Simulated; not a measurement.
# Simulated STM of Pd(100)-p(2x2)-C, hollow site

Aim: Tersoff-Hamann images and vacuum spectra of Pd(100)-p(2x2)-C, hollow site.

Main program and level: unnamed code; plane-wave DFT, PBE, built-in PAW, in the first sound run; inputs show where later runs differ.

This is a report of a sequence of runs, with most program output left out.

**1. The structure**

The cell holds 17 atoms: 16 Pd and 1 C. Cell: a = 5.501 Å, b = 5.501 Å, c = 23.847 Å, α = 90.0°, β = 90.0°, γ = 90.0°. Vacuum lies along c.

**2. Relaxation**

The structure is relaxed first, because levels and dipoles at a surface follow the positions of the outer atoms.

The input, input.yaml:

```yaml
crystal:
  lattice:
    - [5.5012907576, 0.0, 0.0]
    - [0.0, 5.5012907576, 0.0]
    - [0.0, 0.0, 23.847114124]
  atoms:
    - { symbol: Pd, position: [0.25, 0.25, 0.3564372593] }
    - { symbol: Pd, position: [0.25, 0.75, 0.3564372593] }
    - { symbol: Pd, position: [0.75, 0.25, 0.3564372593] }
    - { symbol: Pd, position: [0.75, 0.75, 0.3564372593] }
    - { symbol: Pd, position: [0.0, 0.0, 0.437998491] }
    - { symbol: Pd, position: [0.0, 0.5, 0.437998491] }
    - { symbol: Pd, position: [0.5, 0.0, 0.437998491] }
    - { symbol: Pd, position: [0.5, 0.5, 0.437998491] }
    - { symbol: Pd, position: [0.25, 0.25, 0.5195597226] }
    - { symbol: Pd, position: [0.25, 0.75, 0.5195597226] }
    - { symbol: Pd, position: [0.75, 0.25, 0.5195597226] }
    - { symbol: Pd, position: [0.75, 0.75, 0.5195597226] }
    - { symbol: Pd, position: [0.0, 0.0, 0.6011209543] }
    - { symbol: Pd, position: [0.0, 0.5, 0.6011209543] }
    - { symbol: Pd, position: [0.5, 0.0, 0.6011209543] }
    - { symbol: Pd, position: [0.5, 0.5, 0.6011209543] }
    - { symbol: C, position: [0.25, 0.25, 0.6435627407] }
kpoints:
  mp_grid: { grid: [5, 5, 1] }
hamiltonian:
  xc: pbe
scf:
  occupations: { method: fermi_dirac, width: 0.1 }
  convergence: { dr2_threshold: 1.0e-08 }
efield:
  axis: 3
  dipole_correction: true
  ramp_position: 0.97
  ramp_width: 0.06
relax:
  f_tol: 0.015
  max_steps: 90
  constraints: [{ sites: [0, 1, 2, 3, 4, 5, 6, 7] }]
output:
  write_potential: true
  write_density: true
  volumetric_format: npy
```

The run is started by

```
> dft run input.yaml --threads 4 --pin off --max-ram 12288MiB --backend cpu --events-out ev --progress --plain --runs-dir out
```

It took 2.8 min on 4 threads of Arm Neoverse V2, shared host; peak memory 2.7 GiB.

The steps of the relaxation:

```tsv
step	energy less that of the first step (eV)	largest force component (eV/Å)
1	0.0000	3.0468
2	-0.8800	1.8550
3	-1.1705	0.6584
4	-1.2859	0.4727
5	-1.4012	0.4912
6	-1.4337	0.7849
7	-1.4585	0.0250
8	-1.4586	0.0090
```

The run keeps the 8 symmetry operations that it works with, so distortions that break them were not tested.

The atoms that moved most (Å):

```tsv
atom	dx	dy	dz	length
C17	0.000	0.000	-0.837	0.837
Pd13	-0.022	-0.022	0.223	0.225
Pd15	0.022	-0.022	0.223	0.225
Pd14	-0.022	0.022	0.223	0.225
Pd16	0.022	0.022	0.223	0.225
Pd12	0.000	0.000	0.119	0.119
Pd9	0.000	0.000	0.088	0.088
Pd10	0.000	0.000	0.053	0.053
```

This step gave:

```yaml
energy_at_zero_smearing: -111810.9294 eV
work_function_upper_face: 5.197 eV
work_function_lower_face: 5.104 eV
dipole_along_the_normal: -0.01551 e·Å
step_between_the_vacuum_levels: 0.09275 eV
```

The relaxation took 8 steps and lowered the energy by 1.5 eV; the largest force on the free atoms ends at 0.0090 eV/Å.

The work function of the upper face is 5.20 eV.

**3. Images and spectra**

This step: plane-wave DFT, PBE, built-in PAW; Tersoff-Hamann images.

In the Tersoff-Hamann model the current follows the density of the states between the Fermi level and the bias, at the tip's place. That density is a faint tail, so the mesh is dense, empty bands are added and converged tightly, and narrow windows give the spectrum.

The input, input.yaml:

```yaml
crystal:
  lattice:
    - [5.5012907576, 0.0, 0.0]
    - [0.0, 5.5012907576, 0.0]
    - [0.0, 0.0, 23.847114124]
  atoms:
    - { symbol: Pd, position: [0.25, 0.25, 0.3564372593] }
    - { symbol: Pd, position: [0.25, 0.75, 0.3564372593] }
    - { symbol: Pd, position: [0.75, 0.25, 0.3564372593] }
    - { symbol: Pd, position: [0.75, 0.75, 0.3564372593] }
    - { symbol: Pd, position: [0.0, 0.0, 0.437998491] }
    - { symbol: Pd, position: [0.0, 0.5, 0.437998491] }
    - { symbol: Pd, position: [0.5, 0.0, 0.437998491] }
    - { symbol: Pd, position: [0.5, 0.5, 0.437998491] }
    - { symbol: Pd, position: [0.25, 0.25, 0.5232682728] }
    - { symbol: Pd, position: [0.25, 0.75, 0.5217991124] }
    - { symbol: Pd, position: [0.75, 0.25, 0.5217991124] }
    - { symbol: Pd, position: [0.75, 0.75, 0.5245686315] }
    - { symbol: Pd, position: [-0.0040407763, -0.0040407763, 0.6104615305] }
    - { symbol: Pd, position: [-0.0040407763, 0.5040407763, 0.6104615305] }
    - { symbol: Pd, position: [0.5040407763, -0.0040407763, 0.6104615305] }
    - { symbol: Pd, position: [0.5040407763, 0.5040407763, 0.6104615305] }
    - { symbol: C, position: [0.25, 0.25, 0.6084649793] }
kpoints:
  mp_grid: { grid: [12, 12, 1] }
hamiltonian:
  xc: pbe
scf:
  occupations: { method: fermi_dirac, width: 0.05 }
  convergence: { dr2_threshold: 1.0e-09 }
  n_extra_bands: 33
efield:
  axis: 3
  dipole_correction: true
  ramp_position: 0.97
  ramp_width: 0.06
output:
  band_densities:
    - { e_range: [-0.05, 0] }
    - { e_range: [-0.4, 0] }
    - { e_range: [-1.2, 0] }
    - { e_range: [0, 0.05] }
    - { e_range: [0, 0.4] }
    - { e_range: [0, 1.2] }
    - { e_range: [-2.0, -1.8] }
    - { e_range: [-1.8, -1.6] }
    - { e_range: [-1.6, -1.4] }
    - { e_range: [-1.4, -1.2] }
    - { e_range: [-1.2, -1.0] }
    - { e_range: [-1.0, -0.8] }
    - { e_range: [-0.8, -0.6] }
    - { e_range: [-0.6, -0.4] }
    - { e_range: [-0.4, -0.2] }
    - { e_range: [-0.2, 0.0] }
    - { e_range: [0.0, 0.2] }
    - { e_range: [0.2, 0.4] }
    - { e_range: [0.4, 0.6] }
    - { e_range: [0.6, 0.8] }
    - { e_range: [0.8, 1.0] }
    - { e_range: [1.0, 1.2] }
    - { e_range: [1.2, 1.4] }
    - { e_range: [1.4, 1.6] }
    - { e_range: [1.6, 1.8] }
    - { e_range: [1.8, 2.0] }
  band_residual_tolerance: 0.0001
  dos: { projected: true, e_range: [-5, 4] }
  write_potential: true
  write_density: true
  volumetric_format: npy
```

Wall time 2.9 min (4 threads); peak memory 4.9 GiB.

Numbers from this step:

```yaml
energy_at_zero_smearing: -111810.8331 eV
work_function_upper_face: 5.207 eV
work_function_lower_face: 5.112 eV
dipole_along_the_normal: -0.01589 e·Å
decay_constant_at_minus_0p05_v: 1.191 Å⁻¹
decay_constant_at_minus_0p4_v: 1.218 Å⁻¹
decay_constant_at_minus_1p2_v: 1.285 Å⁻¹
decay_constant_at_plus_0p05_v: 1.233 Å⁻¹
decay_constant_at_plus_0p4_v: 1.163 Å⁻¹
decay_constant_at_plus_1p2_v: 1.123 Å⁻¹
step_between_the_vacuum_levels: 0.09500 eV
```

Tip height over the top atom over a1 and a2. Constant current at the density 1.524e-05 e/Å^3, sample bias +1.2 V.

Values in Å, 12 rows by 16 columns, each cell a mean:
```
4.52 4.50 4.49 4.48 4.48 4.48 4.49 4.51 4.52 4.53 4.54 4.54 4.55 4.54 4.54 4.53
4.53 4.51 4.50 4.49 4.49 4.49 4.50 4.52 4.53 4.54 4.55 4.55 4.55 4.55 4.55 4.54
4.53 4.52 4.50 4.49 4.49 4.49 4.51 4.52 4.53 4.55 4.55 4.56 4.56 4.56 4.55 4.54
4.53 4.52 4.50 4.49 4.49 4.49 4.50 4.52 4.53 4.54 4.55 4.56 4.56 4.55 4.55 4.54
4.52 4.51 4.49 4.48 4.48 4.49 4.50 4.51 4.53 4.54 4.54 4.55 4.55 4.55 4.54 4.54
4.51 4.50 4.48 4.47 4.47 4.47 4.48 4.50 4.51 4.52 4.53 4.54 4.54 4.54 4.53 4.52
4.49 4.48 4.46 4.45 4.45 4.45 4.46 4.48 4.49 4.51 4.51 4.52 4.52 4.52 4.51 4.50
4.47 4.46 4.44 4.43 4.43 4.43 4.44 4.46 4.48 4.49 4.49 4.50 4.50 4.50 4.49 4.49
4.46 4.45 4.43 4.42 4.41 4.42 4.43 4.45 4.47 4.48 4.49 4.49 4.49 4.49 4.48 4.48
4.47 4.45 4.44 4.42 4.42 4.43 4.44 4.45 4.47 4.48 4.49 4.49 4.49 4.49 4.49 4.48
4.48 4.47 4.45 4.44 4.44 4.44 4.46 4.47 4.49 4.50 4.51 4.51 4.51 4.51 4.50 4.50
4.50 4.49 4.47 4.46 4.46 4.46 4.48 4.49 4.51 4.52 4.52 4.53 4.53 4.53 4.52 4.51
```
Columns: a1 from 0 to 0.95; rows upwards: a2 from 0 to 0.95.

Tip height over the top atom over a1 and a2. Constant current at the density 1.562e-05 e/Å^3, sample bias -0.05 V.

Ten even steps from '_' (2.92 Å) to '@' (3.06 Å):
```
@@%%**==--::--==**%%@@@@@@@@%%%%%%@@@@@@
@@%%**==::::::==**%%@@@@@@@@@@@@@@@@@@@@
%%##++--......--++##%%@@@@@@@@%%@@@@@@@@
%%**==::..__..::==**%%%%@@@@%%%%%%@@@@%%
##**==::______::==**##%%@@%%%%%%%%%%@@%%
%%**==::..__..::==**%%%%@@@@%%%%%%@@@@%%
%%##++--......--++##%%@@@@@@@@%%@@@@@@@@
@@%%**==::::::==**%%@@@@@@@@@@@@@@@@@@@@
@@%%**==--::--==**%%@@@@@@@@%%%%%%@@@@@@
@@%%**==--::--==**%%@@@@@@%%%%##%%%%@@@@
%%##++==--::--==++##%%%%%%##******##%%%%
**++==--::..::--==++******++======++****
====--::......::--========--::::::--====
----::..______..::------::....__....::--
::::....______....::::::::..______..::::
----::..______..::------::....__....::--
====--::......::--========--::::::--====
**++==--::..::--==++******++======++****
%%##++==--::--==++##%%%%%%##******##%%%%
@@%%**==--::--==**%%@@@@@@%%%%##%%%%@@@@
```
Columns: a1 from 0 to 0.95; rows upwards: a2 from 0 to 0.95.

Tip height over the top atom over a1 and a2. Constant current at the density 4.541e-07 e/Å^3, sample bias -0.05 V.

Values in Å, 12 rows by 16 columns, each cell a mean:
```
4.52 4.50 4.49 4.48 4.48 4.48 4.49 4.51 4.52 4.53 4.53 4.54 4.54 4.54 4.53 4.53
4.52 4.51 4.49 4.48 4.48 4.49 4.50 4.51 4.53 4.54 4.54 4.55 4.55 4.55 4.54 4.53
4.52 4.51 4.50 4.48 4.48 4.49 4.50 4.51 4.53 4.54 4.55 4.55 4.55 4.55 4.54 4.54
4.52 4.51 4.49 4.48 4.48 4.49 4.50 4.51 4.53 4.54 4.54 4.55 4.55 4.55 4.54 4.54
4.52 4.51 4.49 4.48 4.48 4.48 4.49 4.51 4.52 4.53 4.54 4.54 4.54 4.54 4.54 4.53
4.51 4.50 4.49 4.48 4.47 4.48 4.49 4.50 4.51 4.52 4.53 4.53 4.53 4.53 4.53 4.52
4.49 4.48 4.47 4.47 4.46 4.47 4.48 4.49 4.50 4.50 4.51 4.51 4.51 4.51 4.51 4.50
4.48 4.47 4.46 4.46 4.45 4.46 4.46 4.47 4.48 4.49 4.49 4.49 4.49 4.49 4.49 4.49
4.47 4.46 4.46 4.45 4.45 4.45 4.46 4.47 4.47 4.48 4.48 4.48 4.48 4.48 4.48 4.48
4.48 4.47 4.46 4.45 4.45 4.45 4.46 4.47 4.48 4.48 4.49 4.49 4.49 4.49 4.49 4.48
4.49 4.48 4.47 4.46 4.46 4.46 4.47 4.48 4.49 4.50 4.50 4.50 4.50 4.50 4.50 4.50
4.50 4.49 4.48 4.47 4.47 4.47 4.48 4.49 4.51 4.51 4.52 4.52 4.52 4.52 4.52 4.51
```
Columns: a1 from 0 to 0.95; rows upwards: a2 from 0 to 0.95.

Tip height over the top atom over a1 and a2. Constant current at the density 2.647e-06 e/Å^3, sample bias -0.4 V.

Values in Å, 12 rows by 16 columns, each cell a mean:
```
4.515 4.512 4.506 4.500 4.498 4.501 4.507 4.513 4.516 4.513 4.508 4.502 4.500 4.503 4.509 4.514
4.510 4.509 4.504 4.499 4.497 4.500 4.505 4.509 4.510 4.506 4.500 4.493 4.491 4.494 4.501 4.507
4.506 4.505 4.502 4.498 4.496 4.498 4.502 4.506 4.505 4.500 4.493 4.487 4.484 4.488 4.494 4.502
4.508 4.507 4.503 4.499 4.497 4.499 4.504 4.508 4.508 4.503 4.496 4.490 4.487 4.491 4.498 4.504
4.514 4.511 4.506 4.500 4.498 4.501 4.507 4.512 4.513 4.510 4.505 4.499 4.496 4.500 4.506 4.511
4.516 4.511 4.505 4.498 4.495 4.499 4.506 4.512 4.516 4.515 4.511 4.506 4.504 4.507 4.512 4.516
4.510 4.503 4.495 4.487 4.483 4.488 4.496 4.505 4.511 4.512 4.510 4.506 4.505 4.507 4.510 4.512
4.500 4.492 4.482 4.473 4.469 4.474 4.483 4.493 4.502 4.504 4.503 4.501 4.500 4.501 4.503 4.504
4.493 4.484 4.473 4.463 4.459 4.464 4.475 4.486 4.495 4.498 4.498 4.497 4.496 4.497 4.498 4.498
4.496 4.488 4.477 4.468 4.464 4.469 4.479 4.490 4.498 4.501 4.501 4.499 4.498 4.499 4.501 4.501
4.506 4.499 4.490 4.481 4.478 4.482 4.491 4.501 4.508 4.509 4.507 4.505 4.503 4.505 4.508 4.509
4.514 4.509 4.501 4.494 4.491 4.495 4.502 4.510 4.515 4.515 4.511 4.508 4.506 4.508 4.512 4.515
```
Columns: a1 from 0 to 0.95; rows upwards: a2 from 0 to 0.95.

Density over a1 and a2. Constant height 4.5 Å over the top atom, sample bias -0.05 V.

Ten even steps from '0' (3.98 × 1e-7 e/Å³) to '9' (5.15 × 1e-7 e/Å³):
```
65432223456778888877
65433233456788999887
76433233467889999988
76433233467899999998
76433233467899999998
76433233467899999998
76433233467889999988
65433233456788999887
65432223456778888877
54332223345667777766
43321112334556666655
33211111233444444444
32110001123333333333
21100000112233333332
21100000112222222222
21100000112233333332
32110001123333333333
33211111233444444444
43321112334556666655
54332223345667777766
```
Columns: a1 from 0 to 0.95; rows upwards: a2 from 0 to 0.95.

The local density of states 4 A over the top atom by energy, zero at the Fermi level; values in e/(Å³ eV):

```tsv
energy (eV)	mean over the cell	over C (atom 17)	over Pd (atom 13)
-1.90	9.2e-6	8.3e-6	8.9e-6
-1.70	5.1e-6	5.6e-6	5.2e-6
-1.50	7.3e-6	5.8e-6	7.8e-6
-1.30	1.6e-5	1.3e-5	1.7e-5
-1.10	2.2e-5	1.5e-5	2.4e-5
-0.90	3.1e-5	3.0e-5	3.3e-5
-0.70	1.6e-5	9.7e-6	1.8e-5
-0.50	2.5e-5	1.4e-5	2.7e-5
-0.30	1.9e-5	1.4e-5	2.1e-5
-0.10	2.6e-5	2.5e-5	2.7e-5
-0.03	3.0e-5	2.6e-5	3.1e-5
0.03	1.5e-5	5.1e-6	1.5e-5
0.10	2.3e-5	1.4e-5	2.4e-5
0.30	3.5e-5	3.3e-5	3.6e-5
0.50	3.4e-5	2.9e-5	3.5e-5
0.70	4.2e-5	2.4e-5	4.4e-5
0.90	5.1e-5	3.6e-5	5.2e-5
1.10	5.1e-5	5.3e-5	5.3e-5
1.30	3.6e-5	3.5e-5	3.8e-5
1.50	5.2e-5	3.5e-5	5.5e-5
1.70	7.0e-5	5.7e-5	7.3e-5
1.90	4.9e-5	4.0e-5	5.2e-5
```

States from 0 to 1.2 eV. The planar mean of the window's density by height over the top atom:

```tsv
height over the top atom (Å)	planar mean of the window's density (e/Å³)
1.50	0.00866
1.75	0.00554
2.00	0.00342
2.25	0.00207
2.50	0.00124
2.75	7.3e-4
3.00	4.3e-4
3.25	2.5e-4
3.50	1.4e-4
3.75	8.3e-5
4.00	4.7e-5
4.25	2.7e-5
4.50	1.5e-5
4.75	8.6e-6
5.00	4.9e-6
5.25	2.7e-6
5.50	1.5e-6
5.75	8.7e-7
6.00	4.9e-7
6.25	2.8e-7
6.50	1.6e-7
6.75	8.8e-8
7.00	4.9e-8
7.25	2.8e-8
```

Projected DOS per atom over height of the atomic layer and energy from the Fermi level. Layers: Pd4 Pd4 Pd4 Pd4C from below.

Ten even steps from '_' (0.01 states/eV) to '@' (3.06 states/eV), each cell a mean:
```
________
________
________
________
________
________
______..
______..
________
++++--..
##%%**--
@@**##++
##==****
%%++++##
##==++++
%%%%####
++++**==
======--
++**##++
==##++--
::%%##::
__::..__
```
Columns: height of the atomic layer (Å) from 8.5 to 14.5; rows upwards: energy from the Fermi level (eV) from -4.97 to 3.92.

Band density in the ca plane at fractional y = 0.250, with atoms of Pd and C within 0.2 Å of it.

Ten steps, logarithmic in the rise over the least value, from '0' (0.00 Å⁻³) to '9' (0.11 Å⁻³), each cell a mean:
```
00000123232100000121221000000000000000000000
00000257676300001465652000000000000000000000
00000259998300002598963000000000000000000000
00000148997300001489852000000000000000000000
00000259998300002588963000000000000000000000
00000247666300001464652000000000000000000000
00000123232100000121221000000000000000000000
00000111121000000010000000000000000000000000
00000134454100000122210000000000000000000000
00001257886300000255531001210000000000000000
00001357997310000256631012321000000000000000
00001357997310000256631012321000000000000000
00001257886300000255531001210000000000000000
00000134443100000122210000000000000000000000
00000111121000000010000000000000000000000000
```
Columns run along c (16.0 Å, from fractional 0.23 to 0.90 of the cell), rows up along a (5.5 Å). Atoms in or near the plane, at fractional coordinates: Pd at (0.36, 0.25), Pd at (0.36, 0.75), Pd at (0.52, 0.25), Pd at (0.52, 0.75), C at (0.61, 0.25).

Band density in the ca plane at fractional y = 0.250, with atoms of Pd and C within 0.2 Å of it.

Ten steps, logarithmic in the rise over the least value, from '0' (0.00 Å⁻³) to '9' (0.60 Å⁻³), each cell a mean:
```
00001123332001110133321001000000000000000000
00001246765200101466752000000000000000000000
00001358997410002699973100000000000000000000
00001368998410002589963100000000000000000000
00001358997410002699973100000000000000000000
00001246665200101466752000000000000000000000
00001123332001110133321011000000000000000000
00001122111011110011110011000000000000000000
00001234554101110244431011110000000000000000
00012357887410001477762112211000000000000000
00012479998520000379852233321000000000000000
00012479998520001379852233321000000000000000
00012357887410001477752112211000000000000000
00001234553101110244431011110000000000000000
00001122111011110011110011000000000000000000
```
Columns run along c (16.0 Å, from fractional 0.23 to 0.90 of the cell), rows up along a (5.5 Å). Atoms in or near the plane, at fractional coordinates: Pd at (0.36, 0.25), Pd at (0.36, 0.75), Pd at (0.52, 0.25), Pd at (0.52, 0.75), C at (0.61, 0.25).

Band density in the ca plane at fractional y = 0.250, with atoms of Pd and C within 0.2 Å of it.

Ten steps, logarithmic in the rise over the least value, from '0' (0.0 Å⁻³) to '9' (1.9 Å⁻³), each cell a mean:
```
00001123332111111133321011111000000000000000
00001246665211112467642111111000000000000000
00002368997410013689874111110000000000000000
00002479998520013699974100110000000000000000
00002368897410013689864111110000000000000000
00001246665211112467642111111000000000000000
00001123332111111123321011111000000000000000
00001122221011110011110011111000000000000000
00001234553111111234431011111000000000000000
00001357886410111477752112211000000000000000
00012479998520001479853233321000000000000000
00012479998520001478853233321000000000000000
00001357886410111467752112211000000000000000
00001234543111111234431011111000000000000000
00001122221011110011110011111000000000000000
```
Columns run along c (16.0 Å, from fractional 0.23 to 0.90 of the cell), rows up along a (5.5 Å). Atoms in or near the plane, at fractional coordinates: Pd at (0.36, 0.25), Pd at (0.36, 0.75), Pd at (0.52, 0.25), Pd at (0.52, 0.75), C at (0.61, 0.25).

By hand: a state at energy E under a flat barrier decays with κ = 0.512 √(barrier in eV) Å⁻¹. For the window at +0.05 V the mean barrier is 5.21 − (+0.03) = 5.18 eV, so κ = 1.17 Å⁻¹ for states at the zone centre; the fit gives 1.23 Å⁻¹. It is larger, as for states with momentum along the surface, which decay faster.

Over the biases and setpoints the corrugation runs from 0.060 to 0.88 Å.

(Continued in part 2 of 2.)

[Logs are printed without paths, hosts, clocks, repeated set-up lines and the standing remarks that a program may print on its own settings, such as how far it seeks lower states.]

[Hosts, paths, dates, database ids (printed as entryN), source tags and the programs' standing remarks are cut or masked in the printed files.]
